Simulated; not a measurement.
## Br on Mg(0001), hcp start, 2x2 cell: work function, bands and core levels

Wanted: core-level shifts and unfolded surface bands for Br on Mg(0001), hcp start, 2x2 cell.

Main program and level: unnamed code; DFT, PBE, plane-wave PAW, default files, scalar-relativistic.

### Step 1. The structure

The cell holds 4 atoms: 4 Mg. Cell: a = 3.190 Å, b = 3.190 Å, c = 22.785 Å, α = 90.0°, β = 90.0°, γ = 60.0°. It derives from Mg. Vacuum lies along c.

### Step 2. The clean face

The clean face is the reference for what the added atoms change.

File input.yaml:

```yaml
crystal:
  lattice:
    - [3.19, 0.0, 0.0]
    - [1.595, 2.7626210381, 0.0]
    - [0.0, 0.0, 22.785]
  atoms:
    - { symbol: Mg, position: [0.0, 0.0, 0.670836076] }
    - { symbol: Mg, position: [0.666666667, 0.666666667, 0.556945359] }
    - { symbol: Mg, position: [0.0, 0.0, 0.443054641] }
    - { symbol: Mg, position: [0.666666667, 0.666666667, 0.329163924] }
kpoints:
  mp_grid: { grid: [18, 18, 1] }
scf:
  occupations: { method: fermi_dirac, width: 0.05 }
  n_extra_bands: 12
hamiltonian:
  xc: pbe
  pseudopotentials: { kind: paw }
output:
  forces: true
  write_potential: true
  volumetric_format: []
  dos:
    projected: true
    de: 0.05
    e_range: [-30, 12]
    method: { smearing: { sigma: 0.1, scheme: gaussian } }
efield:
  axis: 3
  dipole_correction: true
relax:
  f_tol: 0.03
  max_steps: 50
  constraints: [{ sites: [2, 3] }]
```

Run with:

```sh
dft run input.yaml --threads 8 --pin off --max-ram 20480MiB --backend cpu --events-out ev --progress --plain --runs-dir out
```

Numbers of over 12 decimals in the logs are rounded to 6 here.

Log:

```text
scf.n_extra_bands = 12 over 20 filled bands (N_el = 40.0): the run solves 32 bands
Engine: dft, aarch64-unknown-linux-gnu
Pseudopotentials: kind: paw
Pseudopotential: Mg, paw, valence charge 10, recommended cutoff 420 eV (normal), Mg.paw
Functional definition: PBE
  parameter kappa = 0.804
  parameter beta = 0.066725
  exchange = pbe_x(kappa = kappa, mu = beta*pi^2/3)
  correlation = pbe_c(beta = beta)
Crystal: 4 atoms, lattice volume = 200.799 Å³
Basis set: ecut = 420 eV, 3977 PW (Γ), exchange–correlation on 48×48×320 points (8 copies of the dense FFT grid, shifted against one another)
Bands: 32, of which v1, the nominal top of the filled ones, is band 20 counted from 1 (19 counted from 0)
Symmetry: 6 space group operations
k-points: 37 of 324 (time reversal used)
Non-local potential: Mg, projectors of the file, l = 0: 3, l = 1: 2, l = 2: 1
PAW form: soft (Blöchl's): semilocal exchange-correlation on the pseudo side does not see the compensation charge
PAW one-centre angular grid: Mg, 110 points (default); XC on 64 Gauss nodes
Initial density: superposition of atomic densities (neutral atoms: chi_scale 0, normalization atom), corrected by the library's trained network
Initial wavefunctions: pseudopotential atomic-orbital guess
Functional: x = pbe(κ = 0.804, μ = 0.219515), c = pbe(β = 0.066725)
SCF iter   1: F=—  HF=-7694.609255 eV  |F-HF|=—  |Δ(HF+E_count)|=         —  Δρ=7.13e-4  dr2=4.73e-3  ethr=1.77e-3  p=0.000 e·Å  D=2.50e-14 V/Å  ΔV_dip=-0.00 eV  dr2_dipole=4.46e-8  V_vac-E_F(+/−)=3.83/3.83 eV  ⟨swp⟩=6.4  Hψ=6165  notcnv=0  defer=62
efield: sawtooth ramp at fractional position 0.9500 (placed from the atoms, in the widest stretch of the axis that holds none; the zero of the levels goes with the place), width 0.1000; the density the first Hamiltonian is built on has a dipole p = 0.000 e·Å; the dipole correction subtracts the counter field D = 2.50e-14 V/Å, which shifts the + side's vacuum level by -0.00 eV against the − side's; the planar-averaged density in the ramp window peaks in size at 5.0e-5 e/Å³
preconditioner: auto → LDOS  [metal: Δε(μ)=0.086 eV  Ē_g=7.186 eV  σ=0.050 eV  W_gap=0.35  n_scr=14 (ndim 8)  ℏωp=7.4 eV  f_vac=0.481  D(μ)=1.95/eV (n_scr^D=8)  β→1.0]
SCF iter   2: F=—  HF=-7694.609484 eV  |F-HF|=—  |Δ(HF+E_count)|=   2.28e-4  Δρ=2.75e-4  dr2=3.71e-4  ethr=1.18e-5  p=-0.000 e·Å  D=-3.93e-6 V/Å  ΔV_dip=0.00 eV  dr2_dipole=2.84e-8  V_vac-E_F(+/−)=3.79/3.79 eV  ⟨swp⟩=2.0  Hψ=1850  notcnv=0  defer=164
SCF iter   3: F=—  HF=-7694.609467 eV  |F-HF|=—  |Δ(HF+E_count)|=   1.61e-5  Δρ=1.05e-4  dr2=5.28e-5  ethr=9.26e-7  p=0.000 e·Å  D=2.16e-7 V/Å  ΔV_dip=-0.00 eV  dr2_dipole=3.48e-9  V_vac-E_F(+/−)=3.77/3.77 eV  ⟨swp⟩=3.0  Hψ=1891  notcnv=0  defer=164
iter 4 did not close the SCF: its close was put off for the readings that it lacked (scf_convergence_deferred on its scf_iter line)
SCF iter   4: F=-7694.609465 eV  HF=-7694.609464 eV  |F-HF|=4.17e-7  |Δ(HF+E_count)|=   3.18e-6  Δρ=1.62e-5  dr2=1.03e-6  ethr=1.32e-7  p=0.000 e·Å  D=8.22e-7 V/Å  ΔV_dip=-0.00 eV  dr2_dipole=2.45e-10  V_vac-E_F(+/−)=3.76/3.76 eV  ⟨swp⟩=3.0  Hψ=1864  notcnv=0  defer=164
iter 5 did not close the SCF: its close was put off for the readings that it lacked (scf_convergence_deferred on its scf_iter line)
SCF iter   5: F=-7694.609465 eV  HF=-7694.609465 eV  |F-HF|=2.46e-8  |Δ(HF+E_count)|=   7.02e-7  Δρ=4.33e-6  dr2=6.75e-8  ethr=2.57e-9  p=0.000 e·Å  D=1.82e-7 V/Å  ΔV_dip=-0.00 eV  dr2_dipole=3.57e-12  V_vac-E_F(+/−)=3.76/3.76 eV  ⟨swp⟩=2.1  Hψ=1616  notcnv=0  defer=164
SCF iter   6: F=-7694.609465 eV  HF=-7694.609465 eV  |F-HF|=2.17e-9  |Δ(HF+E_count)|=  9.82e-11  Δρ=1.92e-6  dr2=4.50e-9  ethr=1.69e-10  p=-0.000 e·Å  D=-1.12e-8 V/Å  ΔV_dip=0.00 eV  dr2_dipole=1.85e-12  V_vac-E_F(+/−)=3.76/3.76 eV  ⟨swp⟩=11.4  Hψ=7279  notcnv=0
SCF 1 converged in 6 iterations: F = -7694.609465 eV  dr2 = 4.50e-9
  greatest PAW one-centre occupation: 1.000 electrons in one spin orbital (limit 2), on the Mg atom at site 1 (counted from 0), in its partial waves of l = 0
relax step   1: F+E_penalty+E_count = -7694.60946500 eV  Δ(F+E_penalty+E_count) = +0.000e0 eV  max|allowed force component| = 4.974e-2 eV/Å  Δτ_max = 0.0000 Å  (6 SCF iters, dr2 threshold 2.25e-5 eV, accepted)
Initial density: handed on by an earlier stage of this run
Initial wavefunctions: those handed on with the density
iter 1 solved again at ethr=6.86e-6 eV; its pass at ethr=3.10e-3 eV (dr2=2.74e-3 eV) is discarded
SCF iter   1: F=—  HF=-7694.610398 eV  |F-HF|=—  |Δ(HF+E_count)|=         —  Δρ=2.56e-4  dr2=9.58e-4  ethr=6.86e-6  p=0.000 e·Å  D=2.34e-7 V/Å  ΔV_dip=-0.00 eV  dr2_dipole=1.75e-5  V_vac-E_F(+/−)=3.76/3.76 eV  ⟨swp⟩=2.4  Hψ=3967  notcnv=0  defer=173
efield: sawtooth ramp at fractional position 0.9500 (handed on by an earlier solve), width 0.1000; the density the first Hamiltonian is built on has a dipole p = 0.000 e·Å; the dipole correction subtracts the counter field D = 2.34e-7 V/Å, which shifts the + side's vacuum level by -0.00 eV against the − side's; the planar-averaged density in the ramp window peaks in size at 6.9e-6 e/Å³
preconditioner: auto → LDOS  [metal: Δε(μ)=0.022 eV  Ē_g=7.142 eV  σ=0.050 eV  W_gap=0.11  n_scr=14 (ndim 8)  ℏωp=7.4 eV  f_vac=0.478  D(μ)=2.05/eV (n_scr^D=8)  β→1.0]
SCF iter   2: F=—  HF=-7694.610327 eV  |F-HF|=—  |Δ(HF+E_count)|=   7.11e-5  Δρ=9.33e-5  dr2=1.14e-4  ethr=2.39e-6  p=-0.000 e·Å  D=-1.40e-4 V/Å  ΔV_dip=0.00 eV  dr2_dipole=2.04e-5  V_vac-E_F(+/−)=3.76/3.76 eV  ⟨swp⟩=1.8  Hψ=1146  notcnv=0  defer=173
SCF iter   3: F=—  HF=-7694.610326 eV  |F-HF|=—  |Δ(HF+E_count)|=   1.20e-6  Δρ=2.59e-5  dr2=5.72e-6  ethr=2.86e-7  p=0.000 e·Å  D=5.43e-5 V/Å  ΔV_dip=-0.00 eV  dr2_dipole=2.21e-8  V_vac-E_F(+/−)=3.76/3.76 eV  ⟨swp⟩=2.0  Hψ=1203  notcnv=0  defer=173
SCF iter   4: F=—  HF=-7694.610326 eV  |F-HF|=—  |Δ(HF+E_count)|=   4.01e-7  Δρ=5.63e-6  dr2=2.48e-7  ethr=1.43e-8  p=0.000 e·Å  D=1.01e-4 V/Å  ΔV_dip=-0.00 eV  dr2_dipole=2.37e-9  V_vac-E_F(+/−)=3.76/3.76 eV  ⟨swp⟩=2.0  Hψ=1154  notcnv=0  defer=173
SCF iter   5: F=-7694.610326 eV  HF=-7694.610326 eV  |F-HF|=3.82e-9  |Δ(HF+E_count)|=   4.16e-8  Δρ=1.44e-6  dr2=7.47e-9  ethr=2.50e-10  p=0.000 e·Å  D=1.30e-4 V/Å  ΔV_dip=-0.00 eV  dr2_dipole=9.57e-10  V_vac-E_F(+/−)=3.76/3.76 eV  ⟨swp⟩=13.9  Hψ=7284  notcnv=0
SCF 2 converged in 5 iterations: F = -7694.610326 eV  dr2 = 7.47e-9
  greatest PAW one-centre occupation: 1.000 electrons in one spin orbital (limit 2), on the Mg atom at site 2 (counted from 0), in its partial waves of l = 0
relax step   2: F+E_penalty+E_count = -7694.61032568 eV  Δ(F+E_penalty+E_count) = -8.607e-4 eV  max|allowed force component| = 1.373e-2 eV/Å  Δτ_max = 0.0300 Å  (5 SCF iters, accepted)
NSCF: frozen V_eff on 37 k-points
the band table was solved once a step of the walk had ended and its energy, with any forces and stress, was formed, with the checks that follow a solve (6766 applications of the Hamiltonian). They found nothing against the state; the energy, forces and stress were not computed again (output.eigenvalues in the input reference)
WARN: The output density's exchange-correlation potential varies sharply where the density is thin. Do not read a vacuum level from v_tot or v_xc, or from such a field of the output density. On a cell that repeats whose density bears no net charge and no dipole along the vacuum's axis use v_es (v_loc + v_h of the components); under efield.dipole_correction with no amplitude use v_es + v_field, which holds any externa [...]
SCF converged after 5 iterations
Free energy (F): -7694.610326 eV
Harris-Foulkes:  -7694.610326 eV  (|F-HF|=3.82e-9)
Internal energy: -7694.593863 eV  (E = F + TS)
E sigma→0 (E₀):  -7694.602094 eV
Entropy (-TS):   -0.016463 eV (-4.116 meV/atom)
Fermi energy:    0.592899 eV
Dipole field:    D = 0.000172 V/Å  (p = 0.000190 e·Å, saw-weighted, corrected)
Work function:   Φ+ = 3.7569 eV   Φ− = 3.7608 eV
Levels:          The Fermi level and band energies are counted from a zero that moves with the ramp; work functions are not
--- Per-component energies (eV) ---
  E_band       = -1631.482532
  E_kinetic    = 297.877345
  E_local      = -25631.497571  (includes V_loc(G=0)·N_el)
  E_nonlocal   = 383.031332
  E_hartree    = 11788.987731
  E_xc         = -112.358809
  E_vxc        = -144.879235  (∫ρ·V_xc dr)
  E_paw        = -1170.506755  (= ΣΔE_a)
  E_vpaw       = -113.982695  (= ΣTr[D̂ρ^β])
  E_aug_tail   = -0.000014  (compensation charges beyond the density's cutoff)
  E_efield     = 0.000000  (sawtooth field / dipole correction)
  E_vefield    = -0.000057  (∫n·V_field dr)
  E_ewald      = 6749.872877
  E_smearing   = -0.016463  (= −TS)
  E_closure    = -0.000000  (closes the sum)
  Σ components = -7694.610326   (vs F -7694.610326, Δ=0.00e0)
--- Forces (eV/Å), atoms counted from 1 ---
  atom   1  Mg     0.00000000    -0.00000000     0.01373073
  atom   2  Mg    -0.00000000     0.00000000    -0.01101555
  atom   3  Mg     0.00000000    -0.00000000     0.04485270
  atom   4  Mg    -0.00000000     0.00000000    -0.04757125
  max |Σ_I F_I| component: 3.38e-6 eV/Å
--- Band table (eV; the first three rows and the last of 37) ---
  k-point 0: bands = [... 16 lower, -6.0067, -5.2160, -3.9274, -2.1723, -0.4125, 1.7848, 3.3578, 4.3668, ... 8 higher]
  k-point 1: bands = [... 16 lower, -5.9456, -5.1553, -3.8673, -2.1125, -0.3558, 1.8422, 3.4164, 4.4257, ... 8 higher]
  k-point 2: bands = [... 16 lower, -5.7626, -4.9735, -3.6872, -1.9334, -0.1855, 2.0136, 3.5914, 4.6018, ... 8 higher]
  k-point 36: bands = [... 16 lower, 0.2973, 0.3234, 0.3321, 1.0002, 1.0056, 1.0143, 2.1722, 2.8225, ... 8 higher]
--- Relaxed structure (2 steps of the walk, 2 accepted, 0 SCFs on fresh bases) ---
  F+E_penalty+E_count = -7694.61032568 eV   max|allowed force component| = 1.373e-2 eV/Å
  atoms:
    - { symbol: Mg, position: [0, 0.0, 0.672154] }
    - { symbol: Mg, position: [0.666667, 0.666667, 0.557087] }
    - { symbol: Mg, position: [0.0, 0.0, 0.443054641] }
    - { symbol: Mg, position: [0.666667, 0.666667, 0.329163924] }
```

Run time: 3.5 s. Hardware: 8 threads of Arm Neoverse V2, shared host; peak memory 0.69 GiB; 26 s of CPU time.

The steps of the relaxation:

```csv
step,energy less that of the first step (eV),largest force component (eV/Å)
1,0.0000,0.0497
2,-0.0009,0.0137
```

Forces are held to the 6 operations that the run works with; a distortion that breaks them can't arise in this run.

The atoms that moved most (Å):

```csv
atom,dx,dy,dz,length
Mg1,0.000,0.000,0.030,0.030
```

Numbers from this step:

| Item | Value |
| --- | --- |
| free energy | -7694.6103 eV |
| energy at zero smearing | -7694.6021 eV |
| smearing term TS | 0.01646 eV |
| Fermi energy | 0.5929 eV |
| symmetry operations | 6 |
| zero of energy | Fermi level |
| share of occupied states in no projected shell | 0.2668 of the occupied states in the window |
| DOS at the Fermi level | 2.031 states/eV/cell |
| work function, upper face | 3.757 eV |
| work function, lower face | 3.760 eV |

The DOS has structure finer than the step of the table below, so its rows give means over 0.5 eV, whole bins alone (the curve runs from -8.32 to 6.17 eV). Peaks (eV: height): total 2.27: 3.33, 2.67: 3.45, 3.38: 3.25, 4.17: 5.11, 4.47: 4.22, 4.78: 3.36, 5.38: 4.76; Mg 3s -4.33: 1.24, -3.62: 1.46, -2.83: 1.64, -2.02: 1.58, -1.62: 1.38, -1.23: 1.35, 0.88: 0.983; Mg 3p* 2.67: 3.15, 3.38: 2.97, 4.17: 4.78, 4.47: 4.08, 4.78: 3.26, 5.38: 4.57, 5.97: 4.23.

* holds the states left over by the projection beside any projected weight of its own. DOS against E, zero at the Fermi level; means over each step; values in states/eV/cell:

```csv
E (eV),total,Mg 3s,Mg 3p*
-7.5,0,0,0
-7.0,0.00147,0.00146,5.5e-6
-6.5,0.253,0.252,0.00102
-6.0,0.439,0.436,0.00288
-5.5,0.739,0.730,0.00912
-5.0,0.735,0.723,0.0129
-4.5,0.942,0.912,0.0296
-4.0,1.06,1.01,0.0487
-3.5,1.23,1.15,0.0828
-3.0,1.26,1.12,0.133
-2.5,1.33,1.15,0.173
-2.0,1.63,1.30,0.332
-1.5,1.50,1.05,0.446
-1.0,1.93,0.987,0.941
-0.5,1.94,0.613,1.33
0.0,1.90,0.536,1.36
0.5,1.56,0.465,1.10
1.0,2.16,0.725,1.44
1.5,2.29,0.406,1.89
2.0,2.36,0.378,1.98
2.5,2.73,0.342,2.39
3.0,2.14,0.204,1.94
3.5,2.88,0.245,2.64
4.0,3.36,0.218,3.14
4.5,3.54,0.134,3.41
5.0,2.81,0.0767,2.73
5.5,3.78,0.159,3.62
```

This run's widths, added to any smearing of the DOS itself: Gaussian 0.35 eV, Lorentzian 0.1 eV plus 0.05 an eV of depth. Table of intensity by binding energy, zero at the Fermi level; values in % of the maximum within 13 eV:

```csv
binding energy (eV),21.2 eV,40.8 eV,100 eV,1486.7 eV,5414.7 eV
-1.0,1.65,1.89,1.96,1.61,1.58
-0.5,3.26,4.04,4.23,3.13,3.03
0.0,29.2,42.2,45.4,27.1,25.5
0.5,56.8,78.6,84.2,53.2,50.4
1.0,77.9,91.2,94.7,75.8,74.1
1.5,83.4,88.8,89.6,82.4,81.8
2.0,96.3,96.9,97.2,96.2,96.1
2.5,88.9,87.6,87.2,89.1,89.3
3.0,83.4,81.6,80.8,83.6,83.9
3.5,80.5,77.9,76.9,80.8,81.2
4.0,75.9,72.9,71.9,76.3,76.7
4.5,66.0,61.9,61.3,66.7,67.1
5.0,54.0,49.1,49.1,55.0,55.5
5.5,47.4,42.6,42.7,48.4,48.9
6.0,31.4,27.0,27.5,32.4,32.8
6.5,17.8,14.9,15.3,18.5,18.8
7.0,5.48,4.73,4.82,5.65,5.72
7.5,2.45,2.18,2.21,2.51,2.53
8.0,1.54,1.39,1.40,1.57,1.58
```

From the Fermi level. Table of planar mean, electrostatic potential by z:

```csv
z (Å),"planar mean, electrostatic potential (eV)"
0.0,3.76
0.5,3.76
1.0,3.76
1.5,3.76
2.0,3.76
2.5,3.76
3.0,3.76
3.5,3.76
4.0,3.75
4.5,3.71
5.0,3.61
5.5,3.31
6.0,2.47
6.5,0.284
7.0,-5.27
7.5,-11.7
8.0,-5.12
8.5,0.186
9.0,0.584
9.5,-3.55
10.0,-11.4
10.5,-6.86
11.0,-0.309
11.5,0.865
12.0,-2.20
12.5,-10.4
13.0,-8.68
13.5,-1.04
14.0,0.994
14.5,-0.962
15.0,-8.52
15.5,-10.6
16.0,-2.49
16.5,1.33
17.0,2.88
17.5,3.46
18.0,3.66
18.5,3.73
19.0,3.75
19.5,3.75
20.0,3.76
20.5,3.76
21.0,3.76
21.5,3.76
22.0,3.76
22.5,3.76
```

The spectra weight each projected shell by its atomic cross section (Dirac–Hartree–Slater) and angular factor, for linear light with the analyser at 0° from the polarisation. Broadening, on top of any smearing of the DOS itself: a Gaussian of 0.35 eV and a Lorentzian of 0.1 eV plus 0.05 times the binding energy (full widths), Fermi edge at 300 K. Each atom is damped by exp[−depth/(λ cos θ)], θ = 45° from the normal, λ from the universal curve. Curves are cut 10 eV under the photon energy, above any shell that the free atom's threshold puts out of reach, or at the lower edge of the window: 8.3 eV at 21.2 eV, 8.3 eV at 40.8 eV, 8.3 eV at 100 eV, 8.3 eV at 1486.7 eV and 8.3 eV at 5414.7 eV. Dipole terms alone, which is rough above 3 keV; no background, satellites or final-state effects.

Share of each shell in the spectrum's area (%), by photon energy:

```csv
shell,21.2 eV,40.8 eV,100 eV,1486.7 eV,5414.7 eV
Mg 3s,96.8,87.5,85.4,98.4,99.7
Mg 3p*,3.2,12.5,14.6,1.6,0.3
```

At the Fermi level the DOS is 2.03 states/eV a cell.

(Part 1 of 4 ends here.)

[Logs are printed without paths, hosts, clocks, repeated set-up lines and the standing remarks that a program may print on its own settings, such as how far it seeks lower states.]

[Hosts, paths, dates, database ids (printed as entryN), source tags and the programs' standing remarks are cut or masked in the printed files.]

[Maps of the electrostatic potential energy from the program leave out the sawtooth potential of an applied field or a dipole correction, so their vacuum need not be flat; work functions include it.]
